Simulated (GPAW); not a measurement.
```xyz
3
Lattice="4.545 0.000 0.000 -2.273 3.936 0.000 0.000 0.000 17.537" Properties=species:S:1:pos:R:3 subject="1T-CaI2 monolayer: simulated STM images" method="GPAW, PAW setups; slab in vacuum (and 1 further level or step)" program="GPAW 26.7.0" settings_of_one_run="mode pw, cutoff 400 eV, PBE, k mesh (9, 9), fermi-dirac smearing, smearing width 0.05 eV, nbands 160, dipole on, probe 4.8 Å, height 3.5 Å, vac 7 Å, STM (-1.5, 2) V" cost="3 runs, 6.7 min in all on 1 thread of Intel Xeon Platinum 8375C at 2.90GHz (Ice Lake), shared host (the runs of this entry)" notes="The images are of Tersoff-Hamann type: an s-wave tip, no tip-sample forces, heights closer than in a microscope. The layer’s cell and atoms come from the relaxation; spin-orbit coupling and temperature are left out." work_function_both_faces_fermi_level_placed_in_the_gap_by_the_smearing="4.29 eV" ionisation_energy_from_the_upper_face_highest_filled_level_on_the_mesh="6.75 eV" electron_affinity_from_the_upper_face_lowest_empty_kohn_sham_level_on_the_mesh="2.81 eV" dipole_along_the_normal="3.2e-4 e Å, near the numerical noise" corrugation_at_2_v="0.639 Å"
I     2.273    1.312    7.000
Ca    0.000    0.000    8.768
I     0.000    2.624   10.537
```

[Logs are printed without paths, hosts, clocks, repeated set-up lines and the standing remarks that a program may print on its own settings, such as how far it seeks lower states.]

[Hosts, paths, dates, database ids (printed as entryN), source tags and the programs' standing remarks are cut or masked in the printed files.]
